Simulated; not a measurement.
# SiC/Mg: a contact from a semiconductor to a metal, part 4 of 5

Aim: where the metal's Fermi level sits in the semiconductor's gap in SiC/Mg, and what the stack passes. The semiconductor is SiC zinc blende(111), undoped, with its far face capped by hydrogen, and the metal is Mg hcp(0001), in direct contact. After relaxation the nearest pair at the metal is Mg–Si at 3.00 Å, at a slant. The common net has a side of 3.097 Å, which strains the semiconductor by +0.0 % and the metal by -2.9 %, against typed lattice constants near PBE's. The first steps treat the bulk crystals alone.

PBE DFT, plane waves, PAW files (the session's first sound run).

So far, potential step in the lower lead (meV): step 5 (T(E) from the semiconductor into the metal, atomic planes …) 3.5.

## (6) The contact's transmission, atomic planes in the barrier 10, gap between the electrodes 15.06 Å

Level of this step: PBE DFT, plane waves, PAW files; ballistic transmission by layer matching between semi-infinite leads.

System of this step: SiC/Mg. The cell holds 43 atoms: 15 C, 15 Si, 12 Mg and 1 H. Cell: a = 3.097 Å, b = 3.097 Å, c = 96.217 Å, α = 90.0°, β = 90.0°, γ = 120.0°. Regions: left electrode, 20 atoms (10 C and 10 Si); barrier, 10 atoms (5 C and 5 Si); right electrode, 12 atoms (12 Mg). Vacuum lies along c.

More semiconductor under the metal, by copies of a relaxed pair of planes.

File input.yaml:

```yaml
crystal:
  lattice:
    - [3.097, 0.0, 0.0]
    - [-1.5485, 2.6820806755, 0.0]
    - [0.0, 0.0, 96.2172067512]
  atoms:
    - { symbol: C, position: [0.66666667, 0.33333333, 0.1569365866] }
    - { symbol: Si, position: [0.0, 0.0, 0.1635061946] }
    - { symbol: C, position: [0.0, 0.0, 0.1832174621] }
    - { symbol: Si, position: [0.33333333, 0.66666667, 0.1897870701] }
    - { symbol: C, position: [0.33333333, 0.66666667, 0.2094983376] }
    - { symbol: Si, position: [0.66666667, 0.33333333, 0.2160679456] }
    - { symbol: C, position: [0.66666667, 0.33333333, 0.2357792131] }
    - { symbol: Si, position: [0.0, 0.0, 0.2423488211] }
    - { symbol: C, position: [0.0, 0.0, 0.2620600886] }
    - { symbol: Si, position: [0.33333333, 0.66666667, 0.2686296966] }
    - { symbol: C, position: [0.33333333, 0.66666667, 0.2883409641] }
    - { symbol: Si, position: [0.66666667, 0.33333333, 0.2949105721] }
    - { symbol: C, position: [0.66666667, 0.33333333, 0.3146218396] }
    - { symbol: Si, position: [0.0, 0.0, 0.3211914476] }
    - { symbol: C, position: [0.0, 0.0, 0.340902715] }
    - { symbol: Si, position: [0.33333333, 0.66666667, 0.3474723231] }
    - { symbol: C, position: [0.33333333, 0.66666667, 0.3671835905] }
    - { symbol: Si, position: [0.66666667, 0.33333333, 0.3737531986] }
    - { symbol: C, position: [0.66666667, 0.33333333, 0.3934555909] }
    - { symbol: Si, position: [0.0, 0.0, 0.4000182978] }
    - { symbol: C, position: [0.0, 0.0, 0.4197258427] }
    - { symbol: Si, position: [0.33333333, 0.66666667, 0.4262810623] }
    - { symbol: C, position: [0.33333333, 0.66666667, 0.4460030916] }
    - { symbol: Si, position: [0.66666667, 0.33333333, 0.4525241714] }
    - { symbol: C, position: [0.66666667, 0.33333333, 0.4722632358] }
    - { symbol: Si, position: [0.0, 0.0, 0.4787843156] }
    - { symbol: C, position: [0.0, 0.0, 0.4985233799] }
    - { symbol: Si, position: [0.33333333, 0.66666667, 0.5050444597] }
    - { symbol: C, position: [0.33333333, 0.66666667, 0.524783524] }
    - { symbol: Si, position: [0.66666667, 0.33333333, 0.5315497499] }
    - { symbol: Mg, position: [0.0, 0.0, 0.5565540762] }
    - { symbol: Mg, position: [0.66666667, 0.33333333, 0.5833995717] }
    - { symbol: Mg, position: [0.0, 0.0, 0.610109905] }
    - { symbol: Mg, position: [0.66666667, 0.33333333, 0.6372639022] }
    - { symbol: Mg, position: [0.0, 0.0, 0.6644178994] }
    - { symbol: Mg, position: [0.66666667, 0.33333333, 0.6915718966] }
    - { symbol: Mg, position: [0.0, 0.0, 0.7187258939] }
    - { symbol: Mg, position: [0.66666667, 0.33333333, 0.7458798911] }
    - { symbol: Mg, position: [0.0, 0.0, 0.7730338883] }
    - { symbol: Mg, position: [0.66666667, 0.33333333, 0.8001878855] }
    - { symbol: Mg, position: [0.0, 0.0, 0.8273418827] }
    - { symbol: Mg, position: [0.66666667, 0.33333333, 0.85449588] }
    - { symbol: H, position: [0.66666667, 0.33333333, 0.14550412] }
kpoints:
  mp_grid: { grid: [12, 12, 1] }
scf:
  occupations: { method: fermi_dirac, width: 0.1 }
  max_iter: 150
hamiltonian:
  xc: pbe
efield:
  axis: 3
  dipole_correction: true
output:
  transmission:
    kmesh: [18, 18]
    e_range: [-2.5, 2.5]
    de: 0.05
    leads: [[8, 10], [36, 38]]
  dos: { projected: true, e_range: [-6, 5], de: 0.05 }
  write_potential: true
  write_density: true
  volumetric_format: npy
```

The run is started by

```console
$ dft run input.yaml --threads 4 --pin off --max-ram 12288MiB --backend cpu --events-out ev --progress --plain --runs-dir out
```

Numbers of over 12 decimals in the logs are rounded to 6 here.

The log of the run:

```text
[...]
Crystal: 43 atoms, lattice volume = 799.219 Å³
Basis set: ecut = 420 eV, 15537 PW (Γ)
Bands: 164, of which v1, the nominal top of the filled ones, is band 121 counted from 1 (120 counted from 0)
Symmetry: 6 space group operations
[...]
k-points: 19 of 144 (time reversal used)
[...]
SCF iter   1: F=—  HF=-36408.078377 eV  |F-HF|=—  |Δ(HF+E_count)|=         —  Δρ=2.54e-3  dr2=3.85e0  ethr=1.77e-3  p=-0.059 e·Å  D=-1.33e-2 V/Å  ΔV_dip=1.28 eV  dr2_dipole=1.12e0  V_vac-E_F(+/−)=3.75/2.47 eV  ⟨swp⟩=11.9  Hψ=18999  notcnv=0  defer=293
[...]
SCF iter  14: F=-36408.017572 eV  HF=-36408.017572 eV  |F-HF|=1.88e-8  |Δ(HF+E_count)|=   1.63e-8  Δρ=1.25e-6  dr2=3.77e-8  ethr=4.15e-11  p=-0.027 e·Å  D=-6.01e-3 V/Å  ΔV_dip=0.58 eV  dr2_dipole=1.30e-9  V_vac-E_F(+/−)=3.72/3.14 eV  ⟨swp⟩=25.9  Hψ=16696  notcnv=0
SCF 1 converged in 14 iterations: F = -36408.017572 eV  dr2 = 3.77e-8
[...]
transmission: 237 of 2368 steps passed
transmission: 475 of 2368 steps passed
[...]
transmission: 2368 of 2368 steps passed
[...]
SCF converged after 14 iterations
Free energy (F): -36408.017572 eV
[...]
Internal energy: -36407.829777 eV  (E = F + TS)
E sigma→0 (E₀):  -36407.923674 eV
Entropy (-TS):   -0.187795 eV (-4.367 meV/atom)
Fermi energy:    5.152850 eV
Dipole field:    D = -0.005986 V/Å  (p = -0.026438 e·Å, saw-weighted, corrected)
Work function:   Φ+ = 3.7162 eV   Φ− = 3.1403 eV
[...]
--- Band table (eV; the first three rows and the last of 19) ---
  k-point 0: bands = [... 117 lower, 4.0435, 4.0435, 4.1365, 4.1365, 4.4490, 5.2767, 6.1483, 7.0400, ... 39 higher]
  k-point 1: bands = [... 117 lower, 3.9278, 3.9299, 3.9960, 4.0660, 4.5635, 5.3956, 6.2674, 7.1590, ... 39 higher]
  k-point 2: bands = [... 117 lower, 3.7428, 3.8017, 3.8612, 4.0088, 4.9121, 5.7457, 6.6130, 7.4987, ... 39 higher]
  k-point 18: bands = [... 117 lower, 5.0114, 5.0830, 5.1521, 5.1933, 5.3487, 5.3685, 5.3750, 5.6593, ... 39 higher]
--- Transmission ---
  basis      : 73 plane waves across, 64 finite elements along
  points     : 37, standing for a mesh of 18 x 18
[...]
channels       : 0.000000e0 a spin
[...]
slowest decay  : 0.1420 /Å at (0.5000, 0.0000)
[...]
channels       : 8.734568e-1 a spin
[...]
slowest decay  : 0.0152 /Å at (0.1667, 0.1667)
  junction   : crystal 0 to crystal 1, 34.07 to 65.93 Å
    transmission   : 0.000000e0 a spin
[...]
```

Elapsed: 5.1 min, on 4 threads of Arm Neoverse V1, shared host; peak memory 4.2 GiB; 20 min of CPU time.

Numbers from this step:

| Quantity | Value |
| --- | --- |
| free energy | -36408.0176 eV |
| Fermi energy | 5.153 eV |
| potential step in the lower lead | 9.2 meV |
| work function, upper face | 3.716 eV |
| work function, lower face | 3.140 eV |
| dipole moment | -0.02644 e·Å |
| dipole field | -0.005986 V/Å |

One spin. Transmission, zone mean against energy, zero at the Fermi level:

| energy (eV) | transmission, zone mean |
| --- | --- |
| -2.400 | 0.588 |
| -2.200 | 0.503 |
| -2.000 | 0.385 |
| -1.800 | 0.271 |
| -1.600 | 0.160 |
| -1.400 | 0.0625 |
| -1.200 | 0.0191 |
| -1.000 | 0 |
| -0.800 | 0 |
| -0.600 | 0 |
| -0.400 | 0 |
| -0.200 | 0 |
| 0.000 | 0 |
| 0.200 | 0 |
| 0.400 | 0.00461 |
| 0.600 | 0.0343 |
| 0.800 | 0.0709 |
| 1.000 | 0.101 |
| 1.200 | 0.133 |
| 1.400 | 0.207 |
| 1.600 | 0.222 |
| 1.800 | 0.238 |
| 2.000 | 0.315 |
| 2.200 | 0.341 |
| 2.400 | 0.409 |

One spin. The open channels, zone mean by energy, zero at the Fermi level:

| energy (eV) | lower lead | upper lead |
| --- | --- | --- |
| -2.400 | 1.35 | 0.836 |
| -2.200 | 1.17 | 0.873 |
| -2.000 | 0.898 | 0.929 |
| -1.800 | 0.620 | 0.944 |
| -1.600 | 0.472 | 0.907 |
| -1.400 | 0.324 | 0.948 |
| -1.200 | 0.157 | 1.00 |
| -1.000 | 0 | 1.02 |
| -0.800 | 0 | 0.910 |
| -0.600 | 0 | 0.836 |
| -0.400 | 0 | 0.806 |
| -0.200 | 0 | 0.892 |
| 0.000 | 0 | 0.873 |
| 0.200 | 0 | 0.929 |
| 0.400 | 0.00926 | 0.954 |
| 0.600 | 0.0648 | 1.05 |
| 0.800 | 0.120 | 1.27 |
| 1.000 | 0.139 | 1.27 |
| 1.200 | 0.176 | 1.25 |
| 1.400 | 0.306 | 1.32 |
| 1.600 | 0.306 | 1.32 |
| 1.800 | 0.361 | 1.19 |
| 2.000 | 0.472 | 1.28 |
| 2.200 | 0.528 | 1.34 |
| 2.400 | 0.602 | 1.47 |

Projected DOS an atom over height of the atomic layer and energy from the Fermi level. Layers: H C Si C Si C Si C Si C Si C Si C Si C Si C Si C Si C Si C Si C Si C Si C Si Mg Mg Mg Mg Mg Mg Mg Mg Mg Mg Mg Mg; projections on atoms miss part of the total, and the computed bands can run out at the top of the range; a column is the mean of 3 neighbouring layers, the last of those left over.

Ten even steps from '0' (0.000 states/eV) to '9' (0.643 states/eV), each cell a mean:
```
335454545410000
445454545410000
345454545420000
223232323320001
222222222221111
011111111121111
011111111121111
000000000121112
000000000022222
000000000022212
000000000021111
000000000021222
121212111233334
353535353443444
485858585743344
596969696844444
597979797844444
597979797843334
496878787844444
575757675733333
555545454632222
655555565632221
```
Columns: height of the atomic layer (Å) from 14.9 to 82.2 (not evenly spaced); rows upwards: energy from the Fermi level (eV) from -6 to 5.

The semiconductor's channels close between -1.10 and +0.30 eV. In the worse lead the potential repeats within 9.2 meV, which the program lets pass.

## (7) The contact's transmission, atomic planes in the barrier 14, gap between the electrodes 20.11 Å

System of this step: SiC/Mg. The cell holds 47 atoms: 17 C, 17 Si, 12 Mg and 1 H. Its edges and angles: a = 3.097 Å, b = 3.097 Å, c = 101.271 Å, α = 90.0°, β = 90.0°, γ = 120.0°. Regions: left electrode, 20 atoms (10 C and 10 Si); barrier, 14 atoms (7 C and 7 Si); right electrode, 12 atoms (12 Mg). Vacuum lies along c.

More semiconductor under the metal, by copies of a relaxed pair of planes.

File input.yaml:

```yaml
crystal:
  lattice:
    - [3.097, 0.0, 0.0]
    - [-1.5485, 2.6820806755, 0.0]
    - [0.0, 0.0, 101.2705621882]
  atoms:
    - { symbol: C, position: [0.66666667, 0.33333333, 0.1491055216] }
    - { symbol: Si, position: [0.0, 0.0, 0.1553473092] }
    - { symbol: C, position: [0.0, 0.0, 0.1740749933] }
    - { symbol: Si, position: [0.33333333, 0.66666667, 0.1803167808] }
    - { symbol: C, position: [0.33333333, 0.66666667, 0.1990444649] }
    - { symbol: Si, position: [0.66666667, 0.33333333, 0.2052862525] }
    - { symbol: C, position: [0.66666667, 0.33333333, 0.2240139366] }
    - { symbol: Si, position: [0.0, 0.0, 0.2302557241] }
    - { symbol: C, position: [0.0, 0.0, 0.2489834082] }
    - { symbol: Si, position: [0.33333333, 0.66666667, 0.2552251958] }
    - { symbol: C, position: [0.33333333, 0.66666667, 0.2739528798] }
    - { symbol: Si, position: [0.66666667, 0.33333333, 0.2801946674] }
    - { symbol: C, position: [0.66666667, 0.33333333, 0.2989223515] }
    - { symbol: Si, position: [0.0, 0.0, 0.305164139] }
    - { symbol: C, position: [0.0, 0.0, 0.3238918231] }
    - { symbol: Si, position: [0.33333333, 0.66666667, 0.3301336107] }
    - { symbol: C, position: [0.33333333, 0.66666667, 0.3488612948] }
    - { symbol: Si, position: [0.66666667, 0.33333333, 0.3551030823] }
    - { symbol: C, position: [0.66666667, 0.33333333, 0.3738223341] }
    - { symbol: Si, position: [0.0, 0.0, 0.3800575649] }
    - { symbol: C, position: [0.0, 0.0, 0.3987817122] }
    - { symbol: Si, position: [0.33333333, 0.66666667, 0.4050098293] }
    - { symbol: C, position: [0.33333333, 0.66666667, 0.4237477382] }
    - { symbol: Si, position: [0.66666667, 0.33333333, 0.4299434191] }
    - { symbol: C, position: [0.66666667, 0.33333333, 0.448697513] }
    - { symbol: Si, position: [0.0, 0.0, 0.4548931939] }
    - { symbol: C, position: [0.0, 0.0, 0.4736472878] }
    - { symbol: Si, position: [0.33333333, 0.66666667, 0.4798429687] }
    - { symbol: C, position: [0.33333333, 0.66666667, 0.4985970626] }
    - { symbol: Si, position: [0.66666667, 0.33333333, 0.5047927434] }
    - { symbol: C, position: [0.66666667, 0.33333333, 0.5235468374] }
    - { symbol: Si, position: [0.0, 0.0, 0.5297425182] }
    - { symbol: C, position: [0.0, 0.0, 0.5484966121] }
    - { symbol: Si, position: [0.33333333, 0.66666667, 0.5549252064] }
    - { symbol: Mg, position: [0.66666667, 0.33333333, 0.5786818281] }
    - { symbol: Mg, position: [0.33333333, 0.66666667, 0.6041877454] }
    - { symbol: Mg, position: [0.66666667, 0.33333333, 0.6295652451] }
    - { symbol: Mg, position: [0.33333333, 0.66666667, 0.6553642701] }
    - { symbol: Mg, position: [0.66666667, 0.33333333, 0.6811632951] }
    - { symbol: Mg, position: [0.33333333, 0.66666667, 0.7069623201] }
    - { symbol: Mg, position: [0.66666667, 0.33333333, 0.7327613451] }
    - { symbol: Mg, position: [0.33333333, 0.66666667, 0.7585603701] }
    - { symbol: Mg, position: [0.66666667, 0.33333333, 0.784359395] }
    - { symbol: Mg, position: [0.33333333, 0.66666667, 0.81015842] }
    - { symbol: Mg, position: [0.66666667, 0.33333333, 0.835957445] }
    - { symbol: Mg, position: [0.33333333, 0.66666667, 0.86175647] }
    - { symbol: H, position: [0.66666667, 0.33333333, 0.13824353] }
kpoints:
  mp_grid: { grid: [12, 12, 1] }
scf:
  occupations: { method: fermi_dirac, width: 0.1 }
  max_iter: 150
hamiltonian:
  xc: pbe
efield:
  axis: 3
  dipole_correction: true
output:
  transmission:
    kmesh: [18, 18]
    e_range: [-2.5, 2.5]
    de: 0.05
    leads: [[8, 10], [40, 42]]
  dos: { projected: true, e_range: [-6, 5], de: 0.05 }
  write_potential: true
  write_density: true
  volumetric_format: npy
```

The log of the run:

```text
[...]
Crystal: 47 atoms, lattice volume = 841.194 Å³
Basis set: ecut = 420 eV, 16359 PW (Γ)
Bands: 176, of which v1, the nominal top of the filled ones, is band 129 counted from 1 (128 counted from 0)
Symmetry: 6 space group operations
[...]
k-points: 19 of 144 (time reversal used)
[...]
points     : 37, standing for a mesh of 18 x 18
[...]
channels       : 0.000000e0 a spin
[...]
slowest decay  : 0.1374 /Å at (0.5000, 0.0000)
[...]
channels       : 8.734568e-1 a spin
[...]
slowest decay  : 0.0152 /Å at (0.1667, 0.1667)
  junction   : crystal 0 to crystal 1, 36.59 to 70.99 Å
    transmission   : 0.000000e0 a spin
[...]
[key lines of the parts left out:]
SCF converged after 14 iterations
Free energy (F): -38182.337743 eV
Fermi energy:    5.420696 eV
Dipole field:    D = -0.005841 V/Å  (p = -0.027152 e·Å, saw-weighted, corrected)
Work function:   Φ+ = 3.7172 eV   Φ− = 3.1257 eV
```

It took 6.6 min on 4 threads; peak memory 4.7 GiB.

The semiconductor's channels close between -1.10 and +0.30 eV. In the worse lead the potential repeats within 18 meV, which the program lets pass.

## (8) Comparing the runs

Times are for 4 threads of Arm Neoverse V1, shared host. The series side by side:

| no. | gap between the electrodes (Å) | potential step in the lower lead (meV) | time | memory (GiB) |
| --- | --- | --- | --- | --- |
| 1 | 10.01 | 3.5 | 4 min | 3.8 |
| 2 | 15.06 | 9.2 | 5.1 min | 4.2 |
| 3 | 20.11 | 18 | 6.6 min | 4.7 |

The runs together. Table of transmission, zone mean by energy, zero at the Fermi level:

| energy (eV) | 10.01 | 15.06 | 20.11 |
| --- | --- | --- | --- |
| -2.400 | 0.577 | 0.588 | 0.597 |
| -2.200 | 0.501 | 0.503 | 0.502 |
| -2.000 | 0.393 | 0.385 | 0.381 |
| -1.800 | 0.271 | 0.271 | 0.278 |
| -1.600 | 0.161 | 0.160 | 0.169 |
| -1.400 | 0.0647 | 0.0625 | 0.0675 |
| -1.200 | 0.0218 | 0.0191 | 0.0186 |
| -1.000 | 0 | 0 | 0 |
| -0.800 | 0 | 0 | 0 |
| -0.600 | 0 | 0 | 0 |
| -0.400 | 0 | 0 | 0 |
| -0.200 | 0 | 0 | 0 |
| 0.000 | 0 | 0 | 0 |
| 0.200 | 0 | 0 | 0 |
| 0.400 | 0.00425 | 0.00461 | 0.00771 |
| 0.600 | 0.0324 | 0.0343 | 0.0313 |
| 0.800 | 0.0568 | 0.0709 | 0.0682 |
| 1.000 | 0.103 | 0.101 | 0.0988 |
| 1.200 | 0.135 | 0.133 | 0.144 |
| 1.400 | 0.186 | 0.207 | 0.208 |
| 1.600 | 0.224 | 0.222 | 0.225 |
| 1.800 | 0.238 | 0.238 | 0.238 |
| 2.000 | 0.311 | 0.315 | 0.312 |
| 2.200 | 0.342 | 0.341 | 0.338 |
| 2.400 | 0.412 | 0.409 | 0.408 |

[end of part 4 of 5]

[Logs are printed without paths, hosts, clocks, repeated set-up lines and the standing remarks that a program may print on its own settings, such as how far it seeks lower states.]

[Hosts, paths, dates, database ids (printed as entryN), source tags and the programs' standing remarks are cut or masked in the printed files.]
